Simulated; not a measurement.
# CrI2 (1T sheet): Hubbard U and Hund's J by constrained RPA

How strongly is the local Coulomb interaction screened in CrI2 (1T sheet)?

Method: non-magnetic PBE, then constrained RPA, plane waves, PAW.

## 1. Set-up

The cell holds 3 atoms: 1 Cr and 2 I. Cell: a = 3.847 Å, b = 3.847 Å, c = 30.583 Å, α = 90.0°, β = 90.0°, γ = 120.0°. Vacuum lies along c.

The structure was relaxed with PBE. The structure was generated from a model, not taken from a measurement. The runs that relaxed it are not among those shown. The program's search for lower electronic states was switched off, so nothing shows that the state found is the lowest. Spin-orbit coupling is left out unless a step names it. The default PAW set here is soft_2. Its files were made with PBE. The Coulomb interaction is cut off across the vacuum.

## 2. PBE bands and orbital weights

This step: DFT, PBE, plane waves, PAW.

File input.yaml:

```yaml
crystal:
  lattice:
    - [0.0, 2.72005623, 2.72005623]
    - [2.72005623, -2.72005623, 0.0]
    - [17.65698339, 17.65698339, -17.65698339]
  atoms:
    - { symbol: Cr, position: [0.0, 0.0, 0.3170311585] }
    - { symbol: I, position: [0.3333333333, 0.6666666667, 0.3681783077] }
    - { symbol: I, position: [0.6666666667, 0.3333333333, 0.2658840092] }
  periodic: [true, true, false]
kpoints:
  mp_grid: { grid: [6, 6, 1] }
  band_path:
    path:
      - [0.0, 0.0, 0.0]
      - [0.5, 0.0, 0.0]
      - [0.33333333, 0.33333333, 0.0]
      - [0.0, 0.0, 0.0]
    npoints: 10
hamiltonian:
  xc: pbe
scf:
  occupations: { method: gaussian, width: 0.08 }
  n_extra_bands: 19
  max_iter: 150
  lower_state_search: "off"
output:
  eigenvalues: true
  forces: true
  stress: true
  fatbands: true
  write_density: true
  write_potential: true
  elf: true
  volumetric_format: npy
```

Run with:

```console
$ dft run input.yaml --threads 4 --pin off --max-ram 14745MiB --backend cpu --events-out ev --progress --plain --runs-dir out
```

Numbers of over 12 decimals in the logs are rounded to 6 here.

What it wrote:

```text
scf.n_extra_bands = 19 over 24 filled bands (N_el = 48.0): the run solves 43 bands
Engine: dft, aarch64-unknown-linux-gnu
Pseudopotentials: kind: paw
Pseudopotential: Cr, paw, valence charge 14, recommended cutoff 420 eV (normal), Cr.paw
Pseudopotential: I, paw, valence charge 17, recommended cutoff 420 eV (normal), I.paw
Functional definition: PBE
  parameter kappa = 0.804
  parameter beta = 0.066725
  exchange = pbe_x(kappa = kappa, mu = beta*pi^2/3)
  correlation = pbe_c(beta = beta)
Crystal: 3 atoms, lattice volume = 391.916 Å³
Basis set: ecut = 420 eV, 7615 PW (Γ), exchange–correlation on 54×54×432 points (8 copies of the dense FFT grid, shifted against one another)
Bands: 43, of which v1, the nominal top of the filled ones, is band 24 counted from 1 (23 counted from 0)
Symmetry: 12 space group operations
Space group: P-3m1 (ITA 164), of the structure as read, at distance tolerance 7.3e-5 Å
k-points: 7 of 36
Non-local potential: Cr, projectors of the file, l = 0: 3, l = 1: 2, l = 2: 3, l = 3: 1
Non-local potential: I, projectors of the file, l = 0: 2, l = 1: 2, l = 2: 2, l = 3: 2
PAW form: soft (Blöchl's): semilocal exchange-correlation on the pseudo side does not see the compensation charge
PAW one-centre angular grid: Cr, 590 points (default); XC on 64 Gauss nodes
PAW one-centre angular grid: I, 590 points (default); XC on 64 Gauss nodes
Initial density: superposition of atomic densities (neutral atoms: chi_scale 0, normalization atom), corrected by the library's trained network
Initial wavefunctions: pseudopotential atomic-orbital guess
Functional: x = pbe(κ = 0.804, μ = 0.219515), c = pbe(β = 0.066725)
SCF iter   1: F=—  HF=-18402.865606 eV  |F-HF|=—  |Δ(HF+E_count)|=         —  Δρ=4.70e-3  dr2=3.78e-2  ethr=1.77e-3  ⟨swp⟩=11.1  Hψ=1992  notcnv=0  defer=58
preconditioner: auto → LDOS  [metal: Δε(μ)=0.021 eV  Ē_g=11.206 eV  σ=0.080 eV  W_gap=0.15  n_scr=36 (ndim 8)  ℏωp=8.4 eV  f_vac=0.767  D(μ)=14.82/eV (n_scr^D=126)  β→1.0]
SCF iter   2: F=—  HF=-18402.940084 eV  |F-HF|=—  |Δ(HF+E_count)|=   7.45e-2  Δρ=1.37e-2  dr2=2.80e-1  ethr=7.88e-5  ⟨swp⟩=3.0  Hψ=644  notcnv=0  defer=89
SCF iter   3: F=—  HF=-18402.861384 eV  |F-HF|=—  |Δ(HF+E_count)|=   7.87e-2  Δρ=5.37e-4  dr2=5.18e-4  ethr=7.88e-5  ⟨swp⟩=2.6  Hψ=428  notcnv=0  defer=89
SCF iter   4: F=—  HF=-18402.861127 eV  |F-HF|=—  |Δ(HF+E_count)|=   2.57e-4  Δρ=2.95e-4  dr2=1.97e-4  ethr=1.08e-6  ⟨swp⟩=4.0  Hψ=551  notcnv=0  defer=89
SCF iter   5: F=—  HF=-18402.861072 eV  |F-HF|=—  |Δ(HF+E_count)|=   5.56e-5  Δρ=8.62e-5  dr2=1.40e-5  ethr=4.10e-7  ⟨swp⟩=3.7  Hψ=494  notcnv=0  defer=89
SCF iter   6: F=—  HF=-18402.861122 eV  |F-HF|=—  |Δ(HF+E_count)|=   5.02e-5  Δρ=3.16e-5  dr2=3.29e-6  ethr=2.91e-8  ⟨swp⟩=2.1  Hψ=350  notcnv=0  defer=88
SCF iter   7: F=—  HF=-18402.861122 eV  |F-HF|=—  |Δ(HF+E_count)|=   2.63e-8  Δρ=1.51e-5  dr2=1.12e-6  ethr=6.86e-9  ⟨swp⟩=2.6  Hψ=303  notcnv=0  defer=88
SCF iter   8: F=—  HF=-18402.861122 eV  |F-HF|=—  |Δ(HF+E_count)|=   7.64e-8  Δρ=1.04e-5  dr2=4.63e-7  ethr=2.34e-9  ⟨swp⟩=3.0  Hψ=440  notcnv=0  defer=88
SCF iter   9: F=—  HF=-18402.861122 eV  |F-HF|=—  |Δ(HF+E_count)|=   8.99e-8  Δρ=6.20e-6  dr2=1.12e-7  ethr=9.65e-10  ⟨swp⟩=2.6  Hψ=270  notcnv=0  defer=88
SCF iter  10: F=-18402.861122 eV  HF=-18402.861122 eV  |F-HF|=2.17e-8  |Δ(HF+E_count)|=   6.47e-8  Δρ=1.09e-6  dr2=3.12e-9  ethr=2.08e-10  ⟨swp⟩=29.9  Hψ=3428  notcnv=0
SCF 1 converged in 10 iterations: F = -18402.861122 eV  dr2 = 3.12e-9
  greatest PAW one-centre occupation: 1.000 electrons in one spin orbital (limit 2), on the Cr atom at site 0 (counted from 0), in its partial waves of l = 0
NSCF: frozen V_eff on 31 k-points
SCF converged after 10 iterations
Free energy (F): -18402.861122 eV
Harris-Foulkes:  -18402.861122 eV  (|F-HF|=2.17e-8)
Internal energy: -18402.808890 eV  (E = F + TS)
E sigma→0 (E₀):  -18402.835006 eV
Entropy (-TS):   -0.052232 eV (-17.411 meV/atom)
Fermi energy:    -3.953640 eV
--- Per-component energies (eV) ---
  E_band       = -1619.525305
  E_kinetic    = 721.357534
  E_local      = -103232.640189  (includes V_loc(G=0)·N_el)
  E_nonlocal   = -98.556215
  E_hartree    = 51249.957707
  E_xc         = -393.946984
  E_vxc        = -432.956457  (∫ρ·V_xc dr)
  E_paw        = -10830.325565  (= ΣΔE_a)
  E_vpaw       = -1076.639953  (= ΣTr[D̂ρ^β])
  E_aug_tail   = 0.000328  (compensation charges beyond the density's cutoff)
  E_ewald      = 44181.344493
  E_smearing   = -0.052232  (= −TS)
  E_closure    = -0.000000  (closes the sum)
  Σ components = -18402.861122   (vs F -18402.861122, Δ=0.00e0)
--- Forces (eV/Å), atoms counted from 1 ---
  atom   1  Cr     0.00000000     0.00000000     0.00000000
  atom   2  I     -0.01667929    -0.01667929     0.01667929
  atom   3  I      0.01667929     0.01667929    -0.01667929
  max |Σ_I F_I| component: 6.94e-18 eV/Å
--- 2D stress c σ (N/m, compression-positive) ---
        0.044729      -0.022364       0.022364
       -0.022364       0.044729       0.022364
        0.022364       0.022364       0.044729
  P = ½ c Tr σ = 0.0671 N/m
--- Band table (eV; the first three rows and the last of 7) ---
  k-point 0: bands = [... 20 lower, -5.6756, -5.6756, -4.5223, -4.5223, -4.3018, -2.5349, -2.5349, -0.9675 (-0.9678°), ... 15 higher]
  k-point 1: bands = [... 20 lower, -6.6361, -6.2443, -4.5445, -4.1398, -3.9901, -3.1164, -2.7084, -0.4059 (-0.4067°), ... 15 higher]
  k-point 2: bands = [... 20 lower, -7.0252, -6.9226, -4.7579, -3.9661, -3.8399, -2.8815, -2.7228, -0.5700, ... 15 higher]
  k-point 6: bands = [... 20 lower, -7.5691, -7.5691, -4.2484, -3.9245, -3.9245, -2.9819, -2.9819, 0.0495, ... 15 higher]
  ° read free of the cell's end (the report's vacuum.weakly_bound_levels)
  °? not known for the slab's own: over its row's bound_up_to_ev there, or no deeper under its free states than its continued_xc_part_ev in size
```

It took 10 s on 4 threads of Arm Neoverse V1, shared host; peak memory 0.81 GiB; 40 s of CPU time.

Electronic bands along the path, in eV, zero at the Fermi level:

```tsv
point	band 21	band 22	band 23	band 24	band 25	band 26	band 27	band 28
Γ	-1.72	-1.72	-0.57	-0.57	-0.35	1.42	1.42	2.99
halfway	-2.80	-2.67	-0.70	-0.05	0.08	0.83	1.20	3.80
M	-3.51	-3.23	-0.89	-0.02	0.07	1.30	1.43	3.09
halfway	-3.70	-3.57	-0.50	0.01	0.03	0.92	1.31	3.71
K	-3.62	-3.62	-0.29	0.03	0.03	0.97	0.97	4.00
halfway	-3.14	-2.84	-0.44	-0.16	0.12	0.77	1.09	4.28
Γ	-1.72	-1.72	-0.57	-0.57	-0.35	1.42	1.42	2.99
```

Of the projections kept (Cr 3d, I 5p), the largest for each band there; the rest of the weight can lie on other orbitals:

```tsv
point	band 21	band 22	band 23	band 24	band 25	band 26	band 27	band 28
Γ	I 5p 0.99	I 5p 0.99	Cr 3d 0.99	Cr 3d 0.99	Cr 3d 0.86	Cr 3d 0.58	Cr 3d 0.58	I 5p 0.05
M	I 5p 0.65	I 5p 0.97	Cr 3d 0.90	Cr 3d 1.00	Cr 3d 0.92	Cr 3d 0.64	Cr 3d 0.65	I 5p 0.16
K	I 5p 0.79	I 5p 0.79	Cr 3d 0.96	Cr 3d 0.89	Cr 3d 0.89	Cr 3d 0.70	Cr 3d 0.70	I 5p 0.16
Γ	I 5p 0.99	I 5p 0.99	Cr 3d 0.99	Cr 3d 0.99	Cr 3d 0.86	Cr 3d 0.58	Cr 3d 0.58	I 5p 0.05
```

Electrostatic potential energy in the ca plane at fractional y = 0.333, with atoms of I within 0.2 Å of it. With pseudopotentials it is smooth inside the atoms' cores, unlike the true potential.

Ten even steps from '0' (-20 eV) to '9' (0 eV), each cell a mean:
```
99999999999999999852125788888889999999999999
99999999999999998500100589999999999999999999
99999999999999998307960389999999999999999999
99999999999999998207970389999999999999999999
99999999999999998501300589999999999999999999
99999999999999999741014788888889999999999999
99999999999999999987677777776678999999999999
99999999999999999999888766654468999999999999
99999999999999999999988765653468999999999999
99999999999999999987777777776678999999999999
```
Columns run along c (16.0 Å, from fractional 0.03 to 0.55 of the cell; values clipped at the 3rd and 97th percentile), rows up along a (3.8 Å). Atoms in or near the plane, at fractional coordinates: I at (0.27, 0.67).

ELF in the ca plane at fractional y = 0.333, with atoms of I within 0.2 Å of it. It is the smooth field of the valence electrons, not physical close to the nuclei.

Values, 6 rows by 16 columns, each cell a mean:
```
0.00 0.00 0.00 0.00 0.04 0.41 0.73 0.61 0.50 0.19 0.37 0.25 0.05 0.00 0.00 0.00
0.00 0.00 0.00 0.00 0.10 0.60 0.70 0.31 0.54 0.10 0.05 0.02 0.01 0.00 0.00 0.00
0.00 0.00 0.00 0.00 0.08 0.57 0.72 0.37 0.54 0.11 0.10 0.05 0.01 0.00 0.00 0.00
0.00 0.00 0.00 0.00 0.02 0.29 0.66 0.65 0.42 0.25 0.51 0.39 0.09 0.01 0.00 0.00
0.00 0.00 0.00 0.00 0.00 0.03 0.15 0.28 0.18 0.34 0.70 0.66 0.24 0.02 0.00 0.00
0.00 0.00 0.00 0.00 0.00 0.06 0.29 0.43 0.22 0.32 0.69 0.63 0.21 0.01 0.00 0.00
```
Columns run along c (16.0 Å, from fractional 0.03 to 0.55 of the cell), rows up along a (3.8 Å). Atoms in or near the plane, at fractional coordinates: I at (0.27, 0.67).

## 3. Constrained RPA: Cr t2g, bands v2 to c1, 6×6×1 mesh, medium accuracy

Constrained RPA screens the interaction with every transition except those inside the target bands, which a later many-body model would treat itself.

This step: constrained RPA on PBE, plane waves, PAW.

input.yaml, the sections that differ from step 2:

```yaml
kpoints:
  mp_grid: { grid: [6, 6, 1] }
output:
  crpa:
    kmesh: [6, 6, 1]
    target_bands: [v2, c1]
    projections: [{ species: Cr, l: d, shell: 3, orbitals: [dxz, dyz, dxy] }]
  local_orbitals:
    kmesh: [12, 12, 1]
    orbitals: [{ species: Cr, l: d, shell: 3, orbitals: [dxz, dyz, dxy] }]
    window: { bands: [v2, c1] }
    seedname: lo
# crystal, hamiltonian, scf: as in step 2
```

What it wrote:

```text
[...]
Crystal: 3 atoms, lattice volume = 391.916 Å³
Basis set: ecut = 420 eV, 7615 PW (Γ)
Bands: 43, of which v1, the nominal top of the filled ones, is band 24 counted from 1 (23 counted from 0)
Symmetry: 12 space group operations
[...]
k-points: 7 of 36
[...]
SCF iter   1: F=—  HF=-18402.865674 eV  |F-HF|=—  |Δ(HF+E_count)|=         —  Δρ=4.70e-3  dr2=3.78e-2  ethr=1.77e-3  ⟨swp⟩=11.1  Hψ=1992  notcnv=0  defer=58
[...]
SCF iter  10: F=-18402.861149 eV  HF=-18402.861149 eV  |F-HF|=6.34e-9  |Δ(HF+E_count)|=   3.19e-8  Δρ=1.09e-6  dr2=3.58e-9  ethr=2.08e-10  ⟨swp⟩=20.7  Hψ=2294  notcnv=0
SCF 1 converged in 10 iterations: F = -18402.861149 eV  dr2 = 3.58e-9
[...]
NSCF: frozen V_eff on 22 k-points
[...]
cRPA screening: q 1/36
cRPA screening: q 2/36
cRPA screening: q 8/36 (q-point 3)
cRPA screening: q 14/36 (q-point 4)
cRPA screening: q 17/36 (q-point 8)
cRPA screening: q 23/36 (q-point 9)
cRPA screening: q 35/36 (q-point 15)
SCF converged after 10 iterations
Free energy (F): -18402.861149 eV
[...]
Internal energy: -18402.808917 eV  (E = F + TS)
E sigma→0 (E₀):  -18402.835033 eV
Entropy (-TS):   -0.052232 eV (-17.411 meV/atom)
Fermi energy:    -3.953581 eV
[...]
--- Band table (eV; the first three rows and the last of 7) ---
  k-point 0: bands = [... 20 lower, -5.6755, -5.6755, -4.5223, -4.5223, -4.3017, -2.5348, -2.5348, -0.9660, ... 15 higher]
  k-point 1: bands = [... 20 lower, -6.6360, -6.2442, -4.5445, -4.1397, -3.9901, -3.1163, -2.7083, -0.4041, ... 15 higher]
  k-point 2: bands = [... 20 lower, -7.0252, -6.9225, -4.7579, -3.9661, -3.8398, -2.8815, -2.7227, -0.5698, ... 15 higher]
  k-point 6: bands = [... 20 lower, -7.5691, -7.5691, -4.2484, -3.9245, -3.9245, -2.9818, -2.9818, 0.0496, ... 15 higher]
  the weakly bound empty levels are not read free of the cell's end (no_gap_told)
--- cRPA (band scheme, projected local orbitals): target bands 23..25 (1-based), 3 Wannier function(s), 6×6×1 mesh, 50 bands' worth read of 55 solved, ecut_chi 136.0 eV, v(q+G=0) probe_charge, pair densities all_electron ---
  χ-basis size per q: N_G = 1386..1439
  window electrons = 4.0000, filled by tetrahedron_uncorrected; constrained ε̄⁻¹(q = 0, 0) head = 0.551668; min gauge Gram eig = 0.8069
  Kanamori averages over each shell's own Wannier functions (sites counted from 0, functions from 1):
    Site 0, 3D, 3 of 5 d orbitals (Wannier functions 1, 2, 3; wannier90's mr 2, 3, 5):
      screened: U = 2.7708 eV, U' = 1.9747 eV, J = 0.3756 eV
      screened, to within: U = 3.7e-3 eV, U' = 3.7e-3 eV, J = 6.4e-4 eV
      bare: V = 15.8342 eV, V' = 14.6999 eV, J = 0.5520 eV
  Hermiticity witness max|P − P†| over intra, direct and exchange elements: 1.42e-14 eV (screened), 2.67e-17 eV (bare)
  Reality witness max|Im| over intra, direct and exchange elements: 8.50e-17 eV (screened), 5.07e-17 eV (bare)
```

The job ended after 5.6 min (4 threads; peak memory 2.1 GiB; 22 min of CPU time).

This step gave:

* U: 2.771 eV
* U prime (inter-orbital): 1.975 eV
* J: 0.3756 eV
* bare V: 15.83 eV
* bare J: 0.5520 eV
* stated bound on U: 0.003690 eV
* U over bare V: 0.1750
* electrons in the window: 4.000
* head of the constrained inverse dielectric matrix: 0.5517
* least eigenvalue of the projection's overlap: 0.8069
* target functions: 3
* bands in the sums: 50
* r.m.s. miss of the model bands: 0.001238 eV
* width of the target bands: 1.010 eV
* weight of the projected orbitals in the window: 0.9091

On the Cr t2g shell, screening brings the on-site interaction from 15.8 eV down to U = 2.77 eV.

Kanamori averages over each shell's functions. Crpa shells, by row:

```tsv
site	element	shell	orbitals	U (eV)	U' (eV)	J (eV)	bare V (eV)	bare V' (eV)	bare J (eV)	bound on U (eV)
1	Cr	3D	3	2.771	1.975	0.3756	15.83	14.7	0.552	0.00369
```

Density-density elements U_iijj, eV. U matrix, by row:

```tsv
orbital	Cr1 dxz	Cr1 dyz	Cr1 dxy
Cr1 dxz	2.771	1.975	1.975
Cr1 dyz	1.975	2.771	1.975
Cr1 dxy	1.975	1.975	2.771
```

Exchange elements U_ijji, eV. J matrix, by row:

```tsv
orbital	Cr1 dxz	Cr1 dyz	Cr1 dxy
Cr1 dxz	-	0.376	0.376
Cr1 dyz	0.376	-	0.376
Cr1 dxy	0.376	0.376	-
```

Projected local orbitals of the target window. The electronic bands at the labelled points (eV, zero at the Fermi level; # counts the bands kept):

```tsv
point	#1	#2	#3
Γ	-0.57	-0.57	-0.35
halfway	-0.70	-0.05	0.08
M	-0.89	-0.02	0.07
halfway	-0.50	0.01	0.03
K	-0.29	0.03	0.03
halfway	-0.44	-0.16	0.12
Γ	-0.57	-0.57	-0.35
```

The same for Kohn-Sham, solved directly:

```tsv
point	#1	#2	#3
Γ	-0.57	-0.57	-0.35
M	-0.89	-0.02	0.07
K	-0.29	0.03	0.03
Γ	-0.57	-0.57	-0.35
```

The first set of electronic bands as a text plot (rows in eV):

```
    0.1 |         **********                      *******
    0.1 |                   *******   ***  **
    0.0 |       **              ******************       **
    0.0 |         **************             **
   -0.1 |     **                               ***
   -0.1 |       **                                **
   -0.2 |                                           **     **
   -0.2 |   **                                        ***
   -0.2 |     **
   -0.3 |                               *****            **  ***
   -0.3 | **                          **     *****
   -0.4 |*  **                       *                          *
   -0.4 |                           *             **       **
   -0.5 |                                           *****
   -0.5 | **                       *                     *******
   -0.5 | ****                                               ***
   -0.6 |*    **                  *                             *
   -0.6 |       **
   -0.7 |
   -0.7 |         **            **
   -0.7 |
   -0.8 |           **         *
   -0.8 |             **
   -0.9 |               *******
         Γ                   M           K                      Γ
```

Onsite levels, by row:

```tsv
orbital	level less Fermi level (eV)
Cr1 dxz	-0.2014
Cr1 dyz	-0.2014
Cr1 dxy	-0.2014
```

Largest distinct elements between sites. Hoppings, by row:

```tsv
from	to	cell	distance (Å)	t (eV)
Cr1 dxz	Cr1 dxz	-1 -1 0	3.847	-0.1646
Cr1 dyz	Cr1 dyz	-2 0 0	7.693	-0.0603
Cr1 dxy	Cr1 dxy	-1 0 0	3.847	0.0508
Cr1 dyz	Cr1 dxz	0 -1 0	3.847	0.0426
Cr1 dxy	Cr1 dyz	1 -1 0	6.663	0.026
Cr1 dxy	Cr1 dxy	0 3 0	11.54	-0.0122
Cr1 dxy	Cr1 dxz	1 -2 0	10.18	-0.007
Cr1 dxy	Cr1 dxy	0 -4 0	15.39	-0.0065
Cr1 dyz	Cr1 dxy	0 -2 0	7.693	-0.0047
Cr1 dxz	Cr1 dxz	1 2 0	6.663	0.0042
Cr1 dxy	Cr1 dyz	1 -2 0	10.18	0.004
Cr1 dyz	Cr1 dxz	0 2 0	7.693	-0.0027
```

[end of part 1 of 2]

[Paths, hosts, dates, memory and timing lines, banners, echoed tables and standing remarks are left out of the program output.]

[Logs are printed without paths, hosts, clocks, repeated set-up lines and the standing remarks that a program may print on its own settings, such as how far it seeks lower states.]

[Runs of the session that timed out or met a known fault of the program may be left out.]

[Hosts, paths, dates, database ids (printed as entryN), source tags and the programs' standing remarks are cut or masked in the printed files.]
